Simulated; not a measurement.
# Levels of theory for the phonons of Ca2H3F (built on the sites of a database entry of Ca2H3Br), part 2 of 4

Which level is worth its cost for the vibrations of Ca2H3F (built on the sites of a database entry of Ca2H3Br)?

DFT PBEsol, scalar-relativistic, plane waves, PAW (the session's first sound run).

So far. Step 4 (Tight relaxation): The largest force component left is 0.24 meV/Å and the pressure is 0.002 GPa, within the tolerances set. The cell now holds 10.93 Å³/atom.

The structure was built from a prototype and need not be the compound's stable phase.

**5. Phonons at this level, cutoff 420 eV, level PBEsol, PAW**

Phonons at the base level, against which the other rungs are read.

Input file input.yaml:

```yaml
crystal:
  lattice:
    - [3.6985622529, 2.8315e-06, 0.0]
    - [-1.8492835786, 3.2030474527, 0.0]
    - [0.0, 0.0, 5.5369326374]
  atoms:
    - { symbol: Ca, position: [0.6666666667, 0.3333333333, 0.2352612225] }
    - { symbol: Ca, position: [0.3333333333, 0.6666666667, 0.7647387775] }
    - { symbol: H, position: [0.6666666667, 0.3333333333, 0.8049210194] }
    - { symbol: H, position: [0.3333333333, 0.6666666667, 0.1950789806] }
    - { symbol: H, position: [0.0, 0.0, 0.0] }
    - { symbol: F, position: [0.0, 0.0, 0.5] }
kpoints:
  mp_grid: { grid: [9, 9, 4] }
hamiltonian:
  xc: pbesol
scf:
  occupations: { method: fixed }
output:
  eigenvalues: true
phonons:
  method: dfpt
  dielectric: true
  rigid_motions: translations
  raman: true
```

Started as:

```console
$ dft run input.yaml --threads 8 --pin off --max-ram 14336MiB --backend cpu --events-out ev --progress --plain --runs-dir out
```

Numbers of over 12 decimals in the logs are rounded to 6 here.

The log of the run:

```text
[...]
Crystal: 6 atoms, lattice volume = 65.594 Å³
Basis set: ecut = 420 eV, 1303 PW (Γ), exchange–correlation on 50×50×80 points (8 copies of the dense FFT grid, shifted against one another)
Bands: 21, of which v1, the nominal top of the filled ones, is band 15 counted from 1 (14 counted from 0)
Symmetry: 12 space group operations
k-points: 95 of 324 (irreducible under 2 space group operations, time reversal used)
[...]
SCF iter   1: F=—  HF=-4440.116442 eV  |F-HF|=—  |Δ(HF+E_count)|=         —  Δρ=1.08e-2  dr2=5.33e-2  ethr=1.77e-3  ⟨swp⟩=4.1  Hψ=8782  notcnv=0  defer=259
[...]
SCF iter   9: F=-4440.100180 eV  HF=-4440.100180 eV  |F-HF|=9.09e-13  |Δ(HF+E_count)|=  2.46e-11  Δρ=8.93e-8  dr2=4.17e-12  ethr=1.00e-12  ⟨swp⟩=12.2  Hψ=13508  notcnv=0
SCF 1 converged in 9 iterations: F = -4440.100180 eV  dr2 = 4.17e-12
[...]
NSCF: frozen V_eff on 4 k-points
DFPT response loops at Γ: preconditioner auto → Resta (q_TF=auto, 2.395 Å⁻¹)  ε∞=6.8 (no band partly filled); β = 1.00, the filter's whole step (`scf.mixing.beta` (0.50) is not read by the response loops at its default; to damp them type it under 1.00, their step now; it binds the ground state too); Broyden in place of MSR1
── the response to a field inside a basis, on 14×14×8 k-points: an SCF that follows is theirs, and a resumed run solves both again ──
Bands: 16, of which v1, the nominal top of the filled ones, is band 15 counted from 1 (14 counted from 0)
k-points: 420
[...]
Eigensolver: Dense (420 Hₖ)
SCF iter   1: F=—  HF=-4440.097614 eV  |F-HF|=—  |Δ(HF+E_count)|=         —  Δρ=4.20e-4  dr2=2.42e-5  ethr=1.00e-1
[...]
SCF iter   6: F=-4440.097617 eV  HF=-4440.097617 eV  |F-HF|=1.36e-11  |Δ(HF+E_count)|=  1.44e-10  Δρ=2.18e-7  dr2=2.60e-11  ethr=1.86e-12
SCF 1 converged in 6 iterations: F = -4440.097617 eV  dr2 = 2.60e-11
[...]
WARN: field response: ε∞ stands inside a basis, on 14×14×8 points; the force constants stand on the 9×9×4 k-mesh, whose period is 11.86 times the interband length at k = (0.0000, 0.0000, -0.5000), direct gap 1.715 eV, under 14: take them and everything formed from them as unconverged, and compare with a denser kpoints.mp_grid
SCF converged after 9 iterations
Free energy (F): -4440.100180 eV
[...]
Internal energy: -4440.100180 eV  (E = F + TS)
E sigma→0 (E₀):  -4440.100180 eV
Fermi energy:    8.223819 eV
[...]
--- Band table (eV; the first three rows and the last of 95) ---
  k-point 0: bands = [... 11 lower, 1.6680, 1.6680, 4.6930, 7.7943, 11.0665, 11.0665, 11.1376, 11.1376, ... 2 higher]
  k-point 1: bands = [... 11 lower, 1.6637, 2.2300, 4.3991, 7.9521, 10.6246, 10.6880, 10.6880, 11.3108, ... 2 higher]
  k-point 2: bands = [... 11 lower, 1.6598, 3.0641, 3.7937, 8.2238, 9.9392, 10.4846, 10.4846, 11.4535, ... 2 higher]
  k-point 94: bands = [... 11 lower, 1.5229, 3.6062, 4.7849, 5.4665, 9.7211, 10.3722, 11.0224, 12.0648, ... 2 higher]
--- Phonons (Γ-DFPT): 8 representative perturbations + reference, on 95 of 324 k-points (Σ response iterations 28) ---
  k mesh reduced under 2 symmetry operations, with k and −k counted as one. Each operation leaves every solved perturbation unchanged. A smaller set is not considered because the run solves the response to a homogeneous field
  ASR residual: 5.173e-5 → 0.000e0 eV/Å²; symmetrization residual: 1.019e-4 eV/Å²
  ASR residual per site (eV/Å²): 5.17e-5 5.17e-5 5.60e-6 5.60e-6 8.23e-6 3.15e-5
  Γ frequencies (cm⁻¹): 0.00 0.00 0.00 146.97 146.97 158.69 158.69 185.83 218.36 645.40 645.40 649.98 721.09 887.45 1202.40 1202.40 1217.24 1217.24
  ε∞ (high-frequency dielectric tensor):
        4.945034    -0.000000     0.000000
       -0.000000     4.945034    -0.000000
        0.000000    -0.000000     4.070460
  ε⁰ (static dielectric tensor: ions relaxed, cell fixed):
       18.391950    -0.000000     0.000000
       -0.000000    18.391950    -0.000000
        0.000000    -0.000000    20.666888
  ε⁰ − ε∞ (ionic part):
       13.446916    -0.000000     0.000000
       -0.000000    13.446916    -0.000000
        0.000000    -0.000000    16.596428
  softest optical mode at Γ: 146.97 cm⁻¹; the repairs (sum rule, projections) moved no ω² at Γ by more than (22.30 cm⁻¹)²
  Born effective charges Z* (e; rows j = field, columns β = displacement):
    site 0:
         2.28328   -0.00000    0.00000
        -0.00000    2.28328   -0.00000
         0.00000   -0.00000    2.02830
    site 1:
         2.28328   -0.00000    0.00000
        -0.00000    2.28328   -0.00000
         0.00000   -0.00000    2.02830
    site 2:
        -0.94370    0.00000   -0.00000
         0.00000   -0.94370    0.00000
        -0.00000    0.00000   -0.84013
    site 3:
        -0.94370    0.00000   -0.00000
         0.00000   -0.94370    0.00000
        -0.00000    0.00000   -0.84013
    site 4:
        -1.22331    0.00000   -0.00000
         0.00000   -1.22331    0.00000
        -0.00000    0.00000   -0.67725
    site 5:
        -1.45585    0.00000   -0.00000
         0.00000   -1.45585    0.00000
        -0.00000    0.00000   -1.69910
  Z* charge neutrality: 1.254e-3 e pre-enforcement
  solved inside a basis spanned on kpoints, on 14×14×8 k-points transformed towards the longest dipole: ε∞ is read to err by 1.3e-2, Z* by 1.1e-2 e (field_mesh: kpoints solves on kpoints); Z* is corrected for what the basis lacks
  Raman tensors (in the event stream and the table raman_tensors.tsv): an entry may err by 7.8e-3 Å², one of the second-order susceptibility by 5.9e-20 pm/V (basis, points and sum rule); their sum over the sites missed zero by 1.776e-15 Å² ahead of its enforcement
  optical modes at Γ without the LO–TO term, one row a degenerate level:
      ω (cm⁻¹)  modes    IR ((D/Å)²/amu)  static Raman (Å⁴/amu)  depolarisation
        146.97      2            11.4543                 0.0000               —
        158.69      2             0.0000                 0.0962           0.750
        185.83      1            14.8980                 0.0000               —
        218.36      1             0.0000                42.0094           0.489
        645.40      2           111.0784                 0.0000               —
        649.98      1            30.1628                 0.0000               —
        721.09      1             0.0000              2899.6801           0.027
        887.45      1             5.9881                 0.0000               —
       1202.40      2             0.0000               104.8711           0.750
       1217.24      2            44.6535                 0.0000               —
  optical modes at Γ + LO–TO along q̂ = [1.0000, 0.0000, 0.0000]:
      ω (cm⁻¹)  modes    IR ((D/Å)²/amu)  static Raman (Å⁴/amu)  depolarisation
        146.97      1             5.7271                 0.0000               —
        158.69      2             0.0000                 0.0962           0.750
        185.83      1            14.8980                 0.0000               —
        199.46      1             1.3049                 0.0000               —
        218.36      1             0.0000                42.0094           0.489
        645.40      1            55.5392                 0.0000               —
        649.98      1            30.1628                 0.0000               —
        721.09      1             0.0000              2899.6801           0.027
        857.76      1            38.7777                 0.0000               —
        887.45      1             5.9881                 0.0000               —
       1202.40      2             0.0000               104.8711           0.750
       1217.24      1            22.3267                 0.0000               —
       1301.52      1            43.5105                 0.0000               —
  optical modes at Γ + LO–TO along q̂ = [0.0000, 1.0000, 0.0000]:
      ω (cm⁻¹)  modes    IR ((D/Å)²/amu)  static Raman (Å⁴/amu)  depolarisation
        146.97      1             5.7271                 0.0000               —
        158.69      2             0.0000                 0.0962           0.750
        185.83      1            14.8980                 0.0000               —
        199.46      1             1.3049                 0.0000               —
        218.36      1             0.0000                42.0094           0.489
        645.40      1            55.5392                 0.0000               —
        649.98      1            30.1628                 0.0000               —
        721.09      1             0.0000              2899.6801           0.027
        857.76      1            38.7777                 0.0000               —
        887.45      1             5.9881                 0.0000               —
       1202.40      2             0.0000               104.8711           0.750
       1217.24      1            22.3267                 0.0000               —
       1301.52      1            43.5105                 0.0000               —
  optical modes at Γ + LO–TO along q̂ = [0.0000, 0.0000, 1.0000]:
      ω (cm⁻¹)  modes    IR ((D/Å)²/amu)  static Raman (Å⁴/amu)  depolarisation
        146.97      2            11.4543                 0.0000               —
        158.69      2             0.0000                 0.0962           0.750
        218.36      1             0.0000                42.0094           0.489
        316.29      1             4.1513                 0.0000               —
        645.40      2           111.0784                 0.0000               —
        721.09      1             0.0000              2899.6801           0.027
        798.37      1            16.3321                 0.0000               —
        956.53      1            30.5655                 0.0000               —
       1202.40      2             0.0000               104.8711           0.750
       1217.24      2            44.6535                 0.0000               —
```

Wall time 5.2 min (8 threads of Arm Neoverse V2, shared host); peak memory 3.5 GiB; 41 min of CPU time.

Numbers from this step:

```
sum-rule residual before enforcement                    : 5.17e-5 eV/Å²
miss of the charge sum rule                             : 0.001254 e
estimated error of the dielectric tensor                : 0.01286
estimated error of the Born charges                     : 0.01105 e
point group                                             : -3m
highest optical mode at the zone centre (no LO-TO term) : 1217 cm⁻¹
lowest optical zone-centre mode                         : 147.0 cm⁻¹
mean high-frequency dielectric constant                 : 4.654
largest Born charge (third of the trace)                : 2.198 e
mean static dielectric constant                         : 19.15
top of the zone-centre spectrum with the field          : 1302 cm⁻¹
```

Without the LO-TO term. Patterns of degenerate modes are one choice out of their space. Modes at Γ, with each element's share of the kinetic energy:

| mode | frequency (cm⁻¹) | symmetry | Ca % | H % | F % |
| --- | --- | --- | --- | --- | --- |
| 1 | 0.0 | acoustic | 78 | 3 | 19 |
| 2 | 0.0 | acoustic | 78 | 3 | 19 |
| 3 | 0.0 | acoustic | 78 | 3 | 19 |
| 4 | 147.0 | Eu | 19 | 0 | 81 |
| 5 | 147.0 | Eu | 19 | 0 | 81 |
| 6 | 158.7 | Eg | 99 | 1 | 0 |
| 7 | 158.7 | Eg | 99 | 1 | 0 |
| 8 | 185.8 | A2u | 21 | 4 | 75 |
| 9 | 218.4 | A1g | 97 | 3 | 0 |
| 10 | 645.4 | Eu | 1 | 98 | 0 |
| 11 | 645.4 | Eu | 1 | 98 | 0 |
| 12 | 650.0 | A2u | 0 | 95 | 5 |
| 13 | 721.1 | A1g | 3 | 97 | 0 |
| 14 | 887.5 | A2u | 0 | 99 | 1 |
| 15 | 1202.4 | Eg | 1 | 99 | 0 |
| 16 | 1202.4 | Eg | 1 | 99 | 0 |
| 17 | 1217.2 | Eu | 1 | 99 | 0 |
| 18 | 1217.2 | Eu | 1 | 99 | 0 |

Displacements in mode 4 (147.0 cm⁻¹), the largest set to 1:
```
Ca1 -0.24  0.00  0.00
Ca2 -0.24  0.00  0.00
H3  -0.06  0.00  0.00
H4  -0.06  0.00  0.00
H5   0.00  0.00  0.00
F6   1.00 -0.01  0.00
```

Displacements in mode 17 (1217.2 cm⁻¹), the largest set to 1:
```
Ca1 -0.02  0.00  0.00
Ca2 -0.02  0.00  0.00
H3   1.00  0.00  0.00
H4   1.00  0.00  0.00
H5  -0.40  0.00  0.00
F6  -0.01  0.00  0.00
```

Optical modes at the zone centre, without and with the macroscopic field of the longitudinal modes; each column is sorted by frequency, so a row need not hold one and the same mode. Modes with and without the field, by row:

| rank among optical modes | no field (cm⁻¹) | q along (1, 0, 0) (cm⁻¹) | q along (0, 0, 1) (cm⁻¹) |
| --- | --- | --- | --- |
| 1 | 147 | 147 | 147 |
| 2 | 147 | 158.7 | 147 |
| 3 | 158.7 | 158.7 | 158.7 |
| 4 | 158.7 | 185.8 | 158.7 |
| 5 | 185.8 | 199.5 | 218.4 |
| 6 | 218.4 | 218.4 | 316.3 |
| 7 | 645.4 | 645.4 | 645.4 |
| 8 | 645.4 | 650 | 645.4 |
| 9 | 650 | 721.1 | 721.1 |
| 10 | 721.1 | 857.8 | 798.4 |
| 11 | 887.5 | 887.5 | 956.5 |
| 12 | 1202 | 1202 | 1202 |
| 13 | 1202 | 1202 | 1202 |
| 14 | 1217 | 1217 | 1217 |
| 15 | 1217 | 1302 | 1217 |

High-frequency dielectric tensor:

```
4.95 0.00 0.00
0.00 4.95 0.00
0.00 0.00 4.07
```

Born charge (rows field, columns displacement) (e), principal values of the symmetric part by kind of site:

| atom | atoms with these values | low | middle | high | mean |
| --- | --- | --- | --- | --- | --- |
| Ca1 | 2 | 2.03 | 2.28 | 2.28 | 2.20 |
| H3 | 2 | -0.94 | -0.94 | -0.84 | -0.91 |
| H5 | 1 | -1.22 | -1.22 | -0.68 | -1.04 |
| F6 | 1 | -1.70 | -1.46 | -1.46 | -1.54 |

In full for Ca1:

```
2.28 0.00 0.00
0.00 2.28 0.00
0.00 0.00 2.03
```

Transverse modes. Lines of the infrared spectrum (strongest = 100):

| position (cm⁻¹) | label | relative intensity |
| --- | --- | --- |
| 147 | Eu | 10 |
| 159 | Eg | 0.0 |
| 186 | A2u | 13 |
| 218 | A1g | 0.0 |
| 645 | Eu | 100 |
| 650 | A2u | 27 |
| 721 | A1g | 0.0 |
| 888 | A2u | 5.4 |
| 1202 | Eg | 0.0 |
| 1217 | Eu | 40 |

Activity x (w_L - w)^4 (n + 1)/w, 532 nm, 300 K; the tensors are static ones, while 532 nm light lies above the computed direct gap, where resonance would change the heights; modes without the macroscopic field alone. Raman lines, with heights relative to the strongest:

| position (cm⁻¹) | label | relative intensity |
| --- | --- | --- |
| 147 | Eu | 0.0 |
| 159 | Eg | 0.0 |
| 186 | A2u | 0.0 |
| 218 | A1g | 8.0 |
| 645 | Eu | 0.0 |
| 650 | A2u | 0.0 |
| 721 | A1g | 100 |
| 888 | A2u | 0.0 |
| 1202 | Eg | 1.9 |
| 1217 | Eu | 0.0 |

Acoustic zeros apart, the lowest mode solved is real, 147 cm⁻¹.

The log warns of the k mesh: “the force constants stand on the 9×9×4 k-mesh, whose period is 11.86 times the interband length at k = (0.0000, 0.0000, -0.5000), direct gap 1.715 eV, under 14: take them and everything formed from them as unconverged”.

**6. Relaxation at the next level, cutoff 420 eV, level LDA, PAW**

LDA is the simplest rung. It overbinds, so a smaller cell is to be expected. The cell is relaxed at this level first, starting from the base cell; the level goes from PBEsol, PAW to LDA, PAW.

This step: DFT LDA, scalar-relativistic, plane waves, PAW.

Edit input.yaml of step 5 so:

```diff
@@ -15,3 +15,3 @@
 hamiltonian:
-  xc: pbesol
+  xc: lda
 scf:
@@ -19,7 +19,9 @@
 output:
+  forces: true
+  stress: true
   eigenvalues: true
-phonons:
-  method: dfpt
-  dielectric: true
-  rigid_motions: translations
-  raman: true
+relax:
+  adjacent_minimum: "off"
+  f_tol: 0.001
+  max_steps: 60
+  cell: { stress_tol: 0.01 }
```

The log of the run:

```text
[...]
Crystal: 6 atoms, lattice volume = 65.594 Å³
Basis set: ecut = 420 eV, 1303 PW (Γ)
Bands: 21, of which v1, the nominal top of the filled ones, is band 15 counted from 1 (14 counted from 0)
Symmetry: 12 space group operations
[...]
k-points: 43 of 324
[...]
- [-1.827320, 3.165006, 5.859808192562002e-18]
    - [-4.386212940590767e-18, 7.597143665919295e-18, 5.365647]
  atoms:
    - { symbol: Ca, position: [0.666667, 0.333333, 0.239727] }
    - { symbol: Ca, position: [0.333333, 0.666667, 0.760273] }
    - { symbol: H, position: [0.666667, 0.333333, 0.799890] }
    - { symbol: H, position: [0.333333, 0.666667, 0.200110] }
    - { symbol: H, position: [0, 0, 0] }
    - { symbol: F, position: [0, 0, 0.500000] }
[key lines of the parts left out:]
SCF converged after 6 iterations
Free energy (F): -4391.467892 eV
Fermi energy:    8.656369 eV
P = ⅓ Tr σ = -0.0039 GPa (-0.039 kbar)
```

The job ended after 5.7 s (8 threads; peak memory 0.4 GiB).

Step by step:

| step | energy less that of the first step (eV) | largest force component (eV/Å) | pressure (GPa) | volume (Å³) |
| --- | --- | --- | --- | --- |
| 1 | 0.0000 | 0.0626 | -3.05 | 65.59 |
| 2 | -0.0106 | 0.4518 | 2.87 | 60.26 |
| 3 | -0.0335 | 0.1963 | -0.64 | 62.86 |
| 4 | -0.0417 | 0.0569 | 0.30 | 62.01 |
| 5 | -0.0417 | 0.0066 | 0.02 | 62.22 |
| 6 | -0.0417 | 0.0026 | 0.00 | 62.22 |
| 7 | -0.0418 | 0.0001 | 0.00 | 62.22 |
| 8 | -0.0418 | 0.0001 | 0.00 | 62.22 |
| 9* | -0.0363 | 0.0003 | -0.15 | 62.22 |
| 10 | -0.0368 | 0.0032 | 0.05 | 62.02 |
| 11 | -0.0367 | 0.0000 | 0.00 | 62.06 |
| 12* | -0.0365 | 0.0000 | 0.00 | 62.06 |

Relaxation steps marked * repeat the geometry before them on a plane-wave basis chosen anew for their cell, so energy and pressure can jump there. Relaxation step 2 was tried and not accepted.

The run keeps the 12 symmetry operations that it works with, so distortions that break them were not tested.

| conventional cell, symmetrised | before | after | change |
| --- | --- | --- | --- |
| a (Å) | 3.699 | 3.655 | -1.2 % |
| b (Å) | 3.699 | 3.655 | -1.2 % |
| c (Å) | 5.537 | 5.366 | -3.1 % |
| volume (Å³/atom) | 10.93 | 10.34 | -5.4 % |

The atoms that moved most (Å, as changes of fractional coordinates times the final cell):

| atom | dx | dy | dz | length |
| --- | --- | --- | --- | --- |
| H3 | 0.000 | 0.000 | -0.027 | 0.027 |
| H4 | 0.000 | 0.000 | 0.027 | 0.027 |
| Ca2 | 0.000 | 0.000 | -0.024 | 0.024 |
| Ca1 | 0.000 | 0.000 | 0.024 | 0.024 |

Final coordinates:

```xyz
6
Lattice="3.6546 0.0000 0.0000 -1.8273 3.1650 0.0000 0.0000 0.0000 5.3656" Properties=species:S:1:pos:R:3 pbc="T T T"
Ca    1.8273    1.0550    1.2863
Ca    0.0000    2.1100    4.0794
H     1.8273    1.0550    4.2919
H     0.0000    2.1100    1.0737
H     0.0000    0.0000    0.0000
F     0.0000    0.0000    2.6828
```

This step gave:

- pressure: -0.003869 GPa
- gap on the k-mesh: 1.140 eV
- volume per atom: 10.34 Å³
- direct gap on mesh: 1.774 eV

The volume is 10.34 Å³/atom, -5.4 % against the base level.

The cell shrank by 5.4 % in volume. From the first step to the last the energy fell by 0.036 eV, across changes of basis, and the largest move was 0.027 Å (H3 and 1 other atom alike).

**7. Phonons at this level, cutoff 420 eV, level LDA, PAW**

Phonons at this level's own cell.

Input file input.yaml:

```yaml
crystal:
  lattice:
    - [3.6546360217, 2.7979e-06, 0.0]
    - [-1.8273204339, 3.1650062374, 0.0]
    - [0.0, 0.0, 5.3656474384]
  atoms:
    - { symbol: Ca, position: [0.6666666667, 0.3333333333, 0.2397269034] }
    - { symbol: Ca, position: [0.3333333333, 0.6666666667, 0.7602730966] }
    - { symbol: H, position: [0.6666666667, 0.3333333333, 0.7998896944] }
    - { symbol: H, position: [0.3333333333, 0.6666666667, 0.2001103056] }
    - { symbol: H, position: [0.0, 0.0, 0.0] }
    - { symbol: F, position: [0.0, 0.0, 0.5] }
kpoints:
  mp_grid: { grid: [9, 9, 4] }
hamiltonian:
  xc: lda
scf:
  occupations: { method: fixed }
output:
  eigenvalues: true
phonons:
  method: dfpt
  dielectric: true
  rigid_motions: translations
```

The log of the run:

```text
[...]
Crystal: 6 atoms, lattice volume = 62.064 Å³
Basis set: ecut = 420 eV, 1181 PW (Γ), exchange–correlation on 50×50×72 points (8 copies of the dense FFT grid, shifted against one another)
Bands: 21, of which v1, the nominal top of the filled ones, is band 15 counted from 1 (14 counted from 0)
Symmetry: 12 space group operations
k-points: 95 of 324 (irreducible under 2 space group operations, time reversal used)
[...]
ω (cm⁻¹)  modes    IR ((D/Å)²/amu)
[...]
optical modes at Γ + LO–TO along q̂ = [0.0000, 1.0000, 0.0000]:
      ω (cm⁻¹)  modes    IR ((D/Å)²/amu)
[...]
optical modes at Γ + LO–TO along q̂ = [0.0000, 0.0000, 1.0000]:
      ω (cm⁻¹)  modes    IR ((D/Å)²/amu)
[...]
810.00      1            21.1536
        979.29      1            27.1532
       1244.39      2             0.0000
       1254.65      2            45.7559
[key lines of the parts left out:]
SCF converged after 8 iterations
Free energy (F): -4391.467893 eV
Fermi energy:    8.656369 eV
```

Wall time 26 s (8 threads); peak memory 0.95 GiB.

The highest optical mode at the zone centre (no LO-TO term) is 1254.7 cm⁻¹, +37.4 cm⁻¹ against the base run, at a volume -5.4 % from the base. Acoustic zeros apart, the lowest mode solved is real, 169 cm⁻¹.

The log warns of the k mesh: “the force constants stand on the 9×9×4 k-mesh, whose period is 11.49 times the interband length at k = (0.0000, 0.0000, -0.5000), direct gap 1.774 eV, under 14: take them and everything formed from them as unconverged”.

(Continued in part 3 of 4.)

[Logs are printed without paths, hosts, clocks, repeated set-up lines and the standing remarks that a program may print on its own settings, such as how far it seeks lower states.]

[Hosts, paths, dates, database ids (printed as entryN), source tags and the programs' standing remarks are cut or masked in the printed files.]
